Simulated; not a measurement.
# Decaying states in the gap of Ba2CuS2Br, part 2 of 2

Wanted: the relaxed cell of Ba2CuS2Br, its band edges and its decay constants. It is built by putting S for O in the Ba2CuBrO2 structure of space group R-3m, with the volume rescaled by atomic radii. The parent structure comes from the Materials Project.

PBE DFT, plane waves, PAW files (the session's first sound run).

So far, gap on path (eV): step 3 (the bulk crystal and its band edges) 2.17.

The structure was built from a prototype and need not be the compound's stable phase.

### 4. Complex bands

This step: PBE DFT, plane waves, PAW files; complex bands by layer matching along the plane's normal.

The same crystal is laid in a cell whose first two vectors span the (001) plane (indices of the standard conventional cell, whose axes can be ordered otherwise than in the bulk input). At fixed energy and wavevector in the plane the solver finds all kz, real and complex. A few wavevectors are listed, (0, 0), (-0.5, 0) and (0.5, 0) (two of them one point) in units of the plane's reciprocal vectors; the slowest state needn't be among them.

Contents of input.yaml:

```yaml
crystal:
  lattice:
    - [4.990671924, 0.0, 0.0]
    - [2.495335962, 4.322048668, 0.0]
    - [2.495335962, 1.440682889, 10.43484742]
  atoms:
    - { symbol: Ba, position: [0.7370256385, 0.7370256385, 0.7889230845] }
    - { symbol: Ba, position: [0.2629743615, 0.2629743615, 0.2110769155] }
    - { symbol: Cu, position: [0.5, 0.5, 0.5] }
    - { symbol: Br, position: [0.0, 0.0, 0.0] }
    - { symbol: S, position: [0.4320326977, 0.4320326977, 0.7039019069] }
    - { symbol: S, position: [0.5679673023, 0.5679673023, 0.2960980931] }
kpoints:
  mp_grid: { grid: [6, 6, 6] }
scf:
  occupations: { method: fixed }
hamiltonian:
  xc: pbe
output:
  eigenvalues: true
  transmission:
    leads: [[0, 0]]
    kpoints: [[0.0, 0.0], [-0.5, 0.0], [0.5, 0.0]]
    e_range: [-1.0, 3.17]
    de: 0.1
```

On the command line:

```bash
$ dft run input.yaml --threads 2 --pin off --max-ram 4096MiB --backend cpu --events-out ev --progress --plain --runs-dir out
```

Numbers of over 12 decimals in the logs are rounded to 6 here.

What it wrote:

```text
[...]
Crystal: 6 atoms, lattice volume = 225.079 Å³
Basis set: ecut = 420 eV, 4379 PW (Γ)
Bands: 35, of which v1, the nominal top of the filled ones, is band 29 counted from 1 (28 counted from 0)
Symmetry: 12 space group operations
[...]
k-points: 32 of 216
[...]
SCF iter   1: F=—  HF=-23121.102295 eV  |F-HF|=—  |Δ(HF+E_count)|=         —  Δρ=1.03e-3  dr2=9.77e-3  ethr=1.77e-3  ⟨swp⟩=5.4  Hψ=4559  notcnv=0  defer=113
[...]
SCF iter   8: F=-23121.101893 eV  HF=-23121.101893 eV  |F-HF|=1.95e-8  |Δ(HF+E_count)|=   3.72e-7  Δρ=4.57e-6  dr2=4.63e-8  ethr=1.72e-10  ⟨swp⟩=14.7  Hψ=6238  notcnv=0
SCF 1 converged in 8 iterations: F = -23121.101893 eV  dr2 = 4.63e-8
[...]
transmission: 15 of 45 steps passed
transmission: 30 of 45 steps passed
transmission: 45 of 45 steps passed
SCF converged after 8 iterations
Free energy (F): -23121.101893 eV
[...]
Internal energy: -23121.101893 eV  (E = F + TS)
E sigma→0 (E₀):  -23121.101893 eV
Fermi energy:    4.200404 eV
[...]
--- Band table (eV; the first three rows and the last of 32) ---
  k-point 0: bands = [... 25 lower, 3.4089, 3.4089, 3.8920, 3.8920, 6.3681, 7.7822, 7.8727, 7.8727, ... 2 higher]
  k-point 1: bands = [... 25 lower, 3.4089, 3.4089, 3.9129, 3.9129, 6.4387, 7.7717, 7.8544, 7.8544, ... 2 higher]
  k-point 2: bands = [... 25 lower, 3.4090, 3.4090, 3.9526, 3.9526, 6.6048, 7.7438, 7.8189, 7.8189, ... 2 higher]
  k-point 31: bands = [... 25 lower, 3.4280, 3.5786, 4.1097, 4.1135, 7.3507, 7.4175, 7.6553, 7.9724, ... 2 higher]
--- Transmission ---
  basis      : 199 plane waves across, 15 finite elements along
  points     : 3, as listed
  energies   : 42 from -1.000000 to 3.100000 eV about the Fermi level, 0.100000 eV apart; the leads are filled to 1.083852 eV, and channels, transmission and decay are at 1.100000 eV
  crystal 0  : S2Ba2Br1Cu1, at the sites [0, 0], period 10.4348 Å: whole cells are its period
    offset         : up to 0.0000 Å between an atom of the period and one for which it stands
    channels       : 0.000000e0 a spin
    conductance    : none, the energies end too early or step too widely for 300 K: set another output.transmission.e_range or a lower de, or, where they end at an eighth of basis.ecutwfc, a higher one
    slowest decay  : 0.3091 /Å at (0.0000, 0.0000)
```

Elapsed: 45 s, on 2 threads of Arm Neoverse V2, shared host; peak memory 0.76 GiB.

Numbers from this step:

| Property | Result |
| --- | --- |
| level to which the leads are filled | 1.084 eV from the Fermi level |
| decay constant at the filling level, zone centre | 0.3091 Å⁻¹ |
| decay constant at the filling level, slowest listed point | 0.3091 Å⁻¹ |

K parallel (0, 0); values up to 1.5 1/Å, a degenerate pair printed once or twice; energies at which all values exceed this have no row. Im kz of the slowest decaying states against energy, zero at the highest filled level on the SCF mesh:

```csv
energy (eV),decay 1 (Å⁻¹),decay 2 (Å⁻¹),decay 3 (Å⁻¹),decay 4 (Å⁻¹)
-1.00,0.253,0.290,0.331,0.817
-0.80,0.258,0.306,0.491,0.501
-0.70,0.252,0.316,0.518,0.725
-0.50,0.215,0.331,0.548,0.828
-0.30,0.342,0.566,0.872,0.904
-0.20,0.113,0.345,0.572,0.887
0.00,0.264,0.350,0.580,0.880
0.10,0.299,0.351,0.583,0.871
0.30,0.347,0.350,0.588,0.854
0.50,0.345,0.380,0.591,0.836
0.60,0.342,0.393,0.593,0.827
0.80,0.332,0.413,0.595,0.808
1.00,0.318,0.428,0.597,0.788
1.10,0.309,0.434,0.598,0.777
1.30,0.288,0.442,0.601,0.756
1.50,0.261,0.447,0.603,0.733
1.60,0.245,0.448,0.605,0.721
1.80,0.205,0.447,0.609,0.696
2.00,0.144,0.444,0.613,0.669
2.10,0.0940,0.441,0.616,0.655
2.30,0.432,0.624,0.625,0.728
2.40,0.426,0.609,0.629,0.708
2.60,0.0793,0.411,0.574,0.643
2.80,0.121,0.390,0.534,0.629
2.90,0.130,0.378,0.512,0.608
3.10,0.135,0.345,0.459,0.566
```

K parallel (-0.5, 0); values up to 1.5 1/Å, a degenerate pair printed once or twice; energies at which all values exceed this have no row. The Im kz of the slowest decaying states by energy, zero at the highest filled level on the SCF mesh:

```csv
energy (eV),decay 1 (Å⁻¹),decay 2 (Å⁻¹),decay 3 (Å⁻¹),decay 4 (Å⁻¹)
-1.00,0.248,0.291,0.436,0.668
-0.70,0.198,0.286,0.488,0.632
-0.40,0.215,0.475,0.642,0.734
-0.10,0.149,0.368,0.454,0.804
0.00,0.0123,0.227,0.445,0.823
0.20,0.302,0.434,0.459,0.841
0.50,0.361,0.425,0.557,0.825
0.80,0.394,0.417,0.607,0.787
1.00,0.408,0.410,0.628,0.752
1.30,0.398,0.420,0.651,0.697
1.60,0.384,0.424,0.638,0.664
1.90,0.366,0.421,0.570,0.671
2.20,0.349,0.414,0.482,0.673
2.50,0.343,0.403,0.658,0.672
2.80,0.204,0.392,0.602,0.670
3.10,0.268,0.377,0.540,0.671
```

K parallel (0.5, 0); values up to 1.5 1/Å, a degenerate pair printed once or twice; energies at which all values exceed this have no row. Table of Im kz of the slowest decaying states by energy, zero at the highest filled level on the SCF mesh:

| energy (eV) | decay 1 (Å⁻¹) | decay 2 (Å⁻¹) | decay 3 (Å⁻¹) | decay 4 (Å⁻¹) |
| --- | --- | --- | --- | --- |
| -1.00 | 0.248 | 0.291 | 0.436 | 0.668 |
| -0.80 | 0.270 | 0.317 | 0.467 | 0.486 |
| -0.60 | 0.224 | 0.269 | 0.487 | 0.688 |
| -0.40 | 0.215 | 0.475 | 0.642 | 0.734 |
| -0.20 | 0.428 | 0.472 | 0.785 | 0.808 |
| 0.00 | 0.0123 | 0.227 | 0.445 | 0.823 |
| 0.20 | 0.302 | 0.434 | 0.459 | 0.841 |
| 0.40 | 0.345 | 0.428 | 0.533 | 0.833 |
| 0.60 | 0.374 | 0.422 | 0.576 | 0.814 |
| 0.80 | 0.394 | 0.417 | 0.607 | 0.787 |
| 1.00 | 0.408 | 0.410 | 0.628 | 0.752 |
| 1.30 | 0.398 | 0.420 | 0.651 | 0.697 |
| 1.50 | 0.389 | 0.423 | 0.658 | 0.661 |
| 1.70 | 0.378 | 0.424 | 0.616 | 0.667 |
| 1.90 | 0.366 | 0.421 | 0.570 | 0.671 |
| 2.10 | 0.354 | 0.417 | 0.515 | 0.673 |
| 2.30 | 0.347 | 0.410 | 0.441 | 0.673 |
| 2.50 | 0.343 | 0.403 | 0.658 | 0.672 |
| 2.70 | 0.267 | 0.396 | 0.621 | 0.671 |
| 2.90 | 0.206 | 0.388 | 0.582 | 0.670 |
| 3.10 | 0.268 | 0.377 | 0.540 | 0.671 |

At the listed wavevectors the last open channel is at -0.20 eV and the next at +2.20 eV on the grid. At +1.10 eV, the grid energy nearest the filling level (the middle of the gap on the SCF mesh), the slowest state at the listed wavevectors decays with κ = 0.309 Å⁻¹, its amplitude falling by e over 3.2 Å. Through 1 nm of this crystal that state's transmission falls by exp(−2 × 0.309 Å⁻¹ × 10 Å) = 0.0021.

### 5. Decay over the two-dimensional zone

The listed points could miss the slowest state, so one energy near mid-gap is solved on a mesh of 12×12.

Changes to input.yaml since step 4:

```diff
@@ -20,6 +20,2 @@
   eigenvalues: true
-  transmission:
-    leads: [[0, 0]]
-    kpoints: [[0.0, 0.0], [-0.5, 0.0], [0.5, 0.0]]
-    e_range: [-1.0, 3.17]
-    de: 0.1
+  transmission: { leads: [[0, 0]], kmesh: [12, 12], e_range: [1.08, 1.09], de: 0.05 }
```

What it wrote:

```text
[...]
Crystal: 6 atoms, lattice volume = 225.079 Å³
Basis set: ecut = 420 eV, 4379 PW (Γ)
Bands: 35, of which v1, the nominal top of the filled ones, is band 29 counted from 1 (28 counted from 0)
Symmetry: 12 space group operations
[...]
k-points: 32 of 216
[...]
SCF iter   1: F=—  HF=-23121.102295 eV  |F-HF|=—  |Δ(HF+E_count)|=         —  Δρ=1.03e-3  dr2=9.77e-3  ethr=1.77e-3  ⟨swp⟩=5.4  Hψ=4559  notcnv=0  defer=113
[...]
SCF iter   8: F=-23121.101893 eV  HF=-23121.101893 eV  |F-HF|=1.95e-8  |Δ(HF+E_count)|=   3.72e-7  Δρ=4.57e-6  dr2=4.63e-8  ethr=1.72e-10  ⟨swp⟩=14.7  Hψ=6238  notcnv=0
SCF 1 converged in 8 iterations: F = -23121.101893 eV  dr2 = 4.63e-8
[...]
transmission: 42 of 266 steps passed
transmission: 84 of 266 steps passed
[...]
transmission: 266 of 266 steps passed
SCF converged after 8 iterations
Free energy (F): -23121.101893 eV
[...]
Internal energy: -23121.101893 eV  (E = F + TS)
E sigma→0 (E₀):  -23121.101893 eV
Fermi energy:    4.200404 eV
[...]
--- Band table (eV; the first three rows and the last of 32) ---
  k-point 0: bands = [... 25 lower, 3.4089, 3.4089, 3.8920, 3.8920, 6.3681, 7.7822, 7.8727, 7.8727, ... 2 higher]
  k-point 1: bands = [... 25 lower, 3.4089, 3.4089, 3.9129, 3.9129, 6.4387, 7.7717, 7.8544, 7.8544, ... 2 higher]
  k-point 2: bands = [... 25 lower, 3.4090, 3.4090, 3.9526, 3.9526, 6.6048, 7.7438, 7.8189, 7.8189, ... 2 higher]
  k-point 31: bands = [... 25 lower, 3.4280, 3.5786, 4.1097, 4.1135, 7.3507, 7.4175, 7.6553, 7.9724, ... 2 higher]
--- Transmission ---
  basis      : 199 plane waves across, 14 finite elements along
  points     : 19, standing for a mesh of 12 x 12
  energies   : 1 from 1.080000 to 1.080000 eV about the Fermi level; the leads are filled to 1.083852 eV, and channels, transmission and decay are at 1.080000 eV
[...]
channels       : 0.000000e0 a spin
    conductance    : none, crystal 0 has no channel at the energies, or these end too early or step too widely for 300 K: set another output.transmission.e_range or a lower de, or, where they end at an eighth of basis.ecutwfc, a higher one
    slowest decay  : 0.3109 /Å at (0.0000, 0.0000)
```

Wall time 31 s (2 threads); peak memory 0.83 GiB; 61 s of CPU time.

This step gave:

- least decay constant on the mesh: 0.3109 Å⁻¹

Slowest decay constant (1/Å; 0 where a channel is open) over k1 and k2. At 1.0800 eV from the Fermi level.

Values, 12 rows by 12 columns:
```
0.420 0.471 0.484 0.484 0.471 0.420 0.401 0.404 0.413 0.413 0.404 0.401
0.450 0.484 0.493 0.484 0.450 0.404 0.386 0.388 0.391 0.388 0.386 0.404
0.448 0.484 0.484 0.448 0.413 0.388 0.375 0.370 0.370 0.375 0.388 0.413
0.450 0.471 0.450 0.413 0.391 0.370 0.351 0.344 0.351 0.370 0.391 0.413
0.420 0.420 0.404 0.388 0.370 0.344 0.324 0.324 0.344 0.370 0.388 0.404
0.407 0.401 0.386 0.375 0.351 0.324 0.311 0.324 0.351 0.375 0.386 0.401
0.420 0.404 0.388 0.370 0.344 0.324 0.324 0.344 0.370 0.388 0.404 0.420
0.450 0.413 0.391 0.370 0.351 0.344 0.351 0.370 0.391 0.413 0.450 0.471
0.448 0.413 0.388 0.375 0.370 0.370 0.375 0.388 0.413 0.448 0.484 0.484
0.450 0.404 0.386 0.388 0.391 0.388 0.386 0.404 0.450 0.484 0.493 0.484
0.420 0.401 0.404 0.413 0.413 0.404 0.401 0.420 0.471 0.484 0.484 0.471
0.407 0.420 0.450 0.448 0.450 0.420 0.407 0.420 0.450 0.448 0.450 0.420
```
Columns: k1 (b1) from -0.5 to 0.417; rows upwards: k2 (b2) from -0.5 to 0.417.

The least value on the mesh is 0.311 Å⁻¹ at +1.08 eV. At that energy the listed points give about 0.311 Å⁻¹ by interpolation, so the mesh holds no clearly slower state.

### 6. Band edges at another level, cutoff 1251.72 eV

This step: PBE DFT, plane waves, norm-conserving files.

The edges again with norm-conserving files, at the same atoms. Against that run the cutoff is 1252 eV against 420.

Contents of input.yaml:

```yaml
crystal:
  lattice:
    - [2.495335962, 1.4406828894, 10.4348474205]
    - [-2.495335962, 1.4406828894, 10.4348474205]
    - [0.0, -2.8813657787, 10.4348474205]
  atoms:
    - { symbol: Ba, position: [0.2629743615, 0.2629743615, 0.2629743615] }
    - { symbol: Ba, position: [0.7370256385, 0.7370256385, 0.7370256385] }
    - { symbol: Cu, position: [0.5, 0.5, 0.5] }
    - { symbol: Br, position: [0.0, 0.0, 0.0] }
    - { symbol: S, position: [0.5679673023, 0.5679673023, 0.5679673023] }
    - { symbol: S, position: [0.4320326977, 0.4320326977, 0.4320326977] }
kpoints:
  mp_grid: { grid: [6, 6, 6] }
  band_path: { path: [VBM, CBM], npoints: 30 }
scf:
  occupations: { method: fixed }
hamiltonian:
  xc: pbe
  pseudopotentials: { kind: nc }
output:
  eigenvalues: true
```

What it wrote:

```text
[...]
Crystal: 6 atoms, lattice volume = 225.079 Å³
Basis set: ecut = 1251.723767 eV, 22663 PW (Γ), FFT grids on a1−a3, a2−a3, a3
Bands: 35, of which v1, the nominal top of the filled ones, is band 29 counted from 1 (28 counted from 0)
Symmetry: 12 space group operations
[...]
k-points: 32 of 216
[...]
SCF iter   1: F=—  HF=-7831.754287 eV  |F-HF|=—  |Δ(HF+E_count)|=         —  Δρ=8.04e-2  dr2=1.93e1  ethr=3.10e-3  ⟨swp⟩=10.0  Hψ=5683  notcnv=0  defer=120
[...]
SCF iter  11: F=-7827.982074 eV  HF=-7827.982074 eV  |F-HF|=1.28e-8  |Δ(HF+E_count)|=   1.81e-7  Δρ=2.11e-6  dr2=1.33e-8  ethr=1.72e-10  ⟨swp⟩=21.2  Hψ=7458  notcnv=0
SCF 1 converged in 11 iterations: F = -7827.982074 eV  dr2 = 1.33e-8
[...]
SCF converged after 11 iterations
Free energy (F): -7827.982074 eV
[...]
Internal energy: -7827.982074 eV  (E = F + TS)
E sigma→0 (E₀):  -7827.982074 eV
Fermi energy:    4.267226 eV
[...]
--- Band table (eV; the first three rows and the last of 32) ---
  k-point 0: bands = [... 25 lower, 3.5126, 3.5126, 3.9599, 3.9599, 6.4271, 7.8450, 7.9404, 7.9404, ... 2 higher]
  k-point 1: bands = [... 25 lower, 3.5115, 3.5233, 4.0162, 4.0276, 6.7365, 7.8582, 7.9550, 8.1690, ... 2 higher]
  k-point 2: bands = [... 25 lower, 3.5440, 3.5569, 4.0738, 4.1807, 7.0968, 7.5048, 8.1876, 8.2455, ... 2 higher]
  k-point 31: bands = [... 25 lower, 3.5128, 3.5128, 4.0392, 4.0392, 6.7728, 7.7711, 7.8692, 7.8692, ... 2 higher]
```

It took 2.2 min on 2 threads; peak memory 1.4 GiB.

This step gave:

| Property | Result |
| --- | --- |
| free energy | -7827.9821 eV |
| Fermi energy | 4.267 eV |
| gap on the k-mesh | 2.160 eV |
| gap on path | 2.160 eV, by band count; negative where bands overlap |
| direct gap on path | 2.467 eV |

Electronic bands along the path, in eV, zero at the Fermi level (highest filled level under fixed occupations); v1 is the highest filled band, c1 the lowest empty one:

| point | v4 | v3 | v2 | v1 | c1 | c2 | c3 | c4 |
| --- | --- | --- | --- | --- | --- | --- | --- | --- |
| VBM | -0.71 | -0.63 | -0.15 | 0.00 | 2.87 | 3.28 | 3.87 | 3.92 |
| halfway | -0.75 | -0.73 | -0.22 | -0.17 | 2.68 | 3.41 | 3.81 | 4.07 |
| CBM | -0.75 | -0.75 | -0.31 | -0.31 | 2.16 | 3.58 | 3.67 | 3.67 |

The searched edges give 2.16 eV, as on the mesh.

### 7. Complex bands at another level

This step: PBE DFT, plane waves, norm-conserving files; complex bands by layer matching along the plane's normal.

The complex bands at that level, over its own gap, at (0, 0) and (-0.5, 0).

Contents of input.yaml:

```yaml
crystal:
  lattice:
    - [4.990671924, 0.0, 0.0]
    - [2.495335962, 4.322048668, 0.0]
    - [2.495335962, 1.440682889, 10.43484742]
  atoms:
    - { symbol: Ba, position: [0.7370256385, 0.7370256385, 0.7889230845] }
    - { symbol: Ba, position: [0.2629743615, 0.2629743615, 0.2110769155] }
    - { symbol: Cu, position: [0.5, 0.5, 0.5] }
    - { symbol: Br, position: [0.0, 0.0, 0.0] }
    - { symbol: S, position: [0.4320326977, 0.4320326977, 0.7039019069] }
    - { symbol: S, position: [0.5679673023, 0.5679673023, 0.2960980931] }
kpoints:
  mp_grid: { grid: [6, 6, 6] }
scf:
  occupations: { method: fixed }
hamiltonian:
  xc: pbe
  pseudopotentials: { kind: nc }
output:
  eigenvalues: true
  transmission:
    leads: [[0, 0]]
    kpoints: [[0.0, 0.0], [-0.5, 0.0]]
    e_range: [-1.0, 3.16]
    de: 0.1
```

What it wrote:

```text
Engine: dft, aarch64-unknown-linux-gnu
Pseudopotentials: kind: nc
Pseudopotential: Ba, nc, valence charge 10, recommended cutoff 770 eV (normal), Ba.nc.paw
Pseudopotential: Cu, nc, valence charge 19, recommended cutoff 1251.723767 eV (normal), Cu.nc.paw
Pseudopotential: Br, nc, valence charge 7, recommended cutoff 625.861884 eV (normal), Br.nc.paw
Pseudopotential: S, nc, valence charge 6, recommended cutoff 770 eV (normal), S.nc.paw (PseudoDojo's, or run here from an input of PseudoDojo's: the run reads no file of this project's for it)
Functional definition: PBE
  parameter kappa = 0.804
  parameter beta = 0.066725
  exchange = pbe_x(kappa = kappa, mu = beta*pi^2/3)
  correlation = pbe_c(beta = beta)
Error: memory limit exceeded: the `transmission` phase of `transmission` needs 5.48 GiB against the run's memory maximum of 4.00 GiB; largest carriers: transmission 5.09 GiB, unmodelled-tail allowance 0.30 GiB, source scf tables 0.09 GiB, source scf state 0.00 GiB; the layers of output.transmission grow with the square of the cell's cross-section: a lower cutoff or a narrower output.transmission.e_range takes less, and so, most of all in a narrow cell, does a wider de; where no e_range is typed, a fill by count is planned with a gap of 40 thermal energies
with nothing else changed it takes a maximum of at least 5.48 GiB, with nothing to spare, and 6.03 GiB leaves up to a tenth: --max-ram 6.03GiB where that set the maximum, else more of the term that did, and with no share typed, where 6.03 GiB is over 0.88 of the host's memory or its container's limit, a share of 0.88 or more that holds the maximum too (--max-ram-frac F), where one does; The budget is ten elevenths of [...]
`transmission` follows the SCF: where the deck gives it k-points, a mesh or a band count of its own, those are what to reduce (not on a resume, whose deck is fixed)
```

Run time: 0.27 s. Hardware: 2 threads; peak memory 0.23 GiB.

The input was rejected at the start.

The program's message: “Error: memory limit exceeded: the `transmission` phase of `transmission` needs 5.48 GiB against the run's memory maximum of 4.00 GiB; largest carriers: transmission 5.09 GiB, unmodelled-tail allowance …”

### 8. What came out

| Item | Value |
| --- | --- |
| band gap | 2.17 eV |
| least decay constant at mid-gap, normal to (001) | 0.309 Å⁻¹ |
| least decay constant on a mesh, normal to (001) | 0.311 Å⁻¹ |

With PBE, the slowest decay at the wavevectors tried is κ = 0.309 Å⁻¹, normal to (001). Through such a film the transmission near mid-gap falls as exp(−2κd), a factor of ten every 3.7 Å. A free electron under a barrier of half the gap would need a mass of 0.34 mₑ to decay at this rate. The compound is made up by substitution; its stability against other phases and against distortions of the cell's symmetry was not tested. A semilocal functional narrows gaps, so real decay constants are likely larger.

[Logs are printed without paths, hosts, clocks, repeated set-up lines and the standing remarks that a program may print on its own settings, such as how far it seeks lower states.]

[Hosts, paths, dates, database ids (printed as entryN), source tags and the programs' standing remarks are cut or masked in the printed files.]

[New means built here by substitution; the compound itself may be known and measured.]
